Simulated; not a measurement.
Records of electronic-structure calculations.

### How much does Zn in Au(111), 2x2 scatter?

The cell holds 44 atoms: 43 Au and 1 Zn. Cell: a = 5.768 Å, b = 5.768 Å, c = 25.954 Å, α = 86.8°, β = 93.2°, γ = 120.0°. It derives from Au. Regions: lead, 24 atoms (24 Au); scattering region, 20 atoms (19 Au and 1 Zn). The structure is stacked along c, and the current runs across the ab planes.

```yaml
method: plane-wave DFT, PBE, PAW files; relaxation with the lead's layers held; PAW set soft_1 (and 2 further levels or steps)
program: unnamed code
settings_of_one_run: cutoff 420 eV, 5×5×1 k-mesh, Fermi-Dirac occupations, smearing width 0.1 eV, face Au(111), defect Zn, site substitutional, lateral cell 2x2, PAW set soft 1
cost: 3 runs, 21 min in all on 4 threads of Arm Neoverse V1, shared host (the runs of this entry)
notes: This run has no spin polarisation although its electron count is odd. Spin-orbit coupling is left out, which matters for Au.
share_of_channels_that_pass_rigid: 0.949
area_resistance_rigid: 0.0628 fΩ m²
resistivity_per_at_from_the_area_resistance_times_3_over_4_rigid: 0.800 µΩ cm
share_of_channels_that_pass_relaxed: 0.944
area_resistance_relaxed: 0.0690 fΩ m²
resistivity_per_at_from_the_area_resistance_times_3_over_4_relaxed: 0.879 µΩ cm
```

The plane of defects adds 0.069 fΩ m². Scaled to one atomic per cent that is 1.2 µΩ cm as it stands and 0.88 with the factor 3/4 for isotropic scattering on a spherical Fermi surface. These are rough estimates of the dilute value, not bounds. One Zn in each 2x2 cell reflects 5.6 % of the lead's channels.

[Logs are printed without paths, hosts, clocks, repeated set-up lines and the standing remarks that a program may print on its own settings, such as how far it seeks lower states.]

[Hosts, paths, dates, database ids (printed as entryN), source tags and the programs' standing remarks are cut or masked in the printed files.]
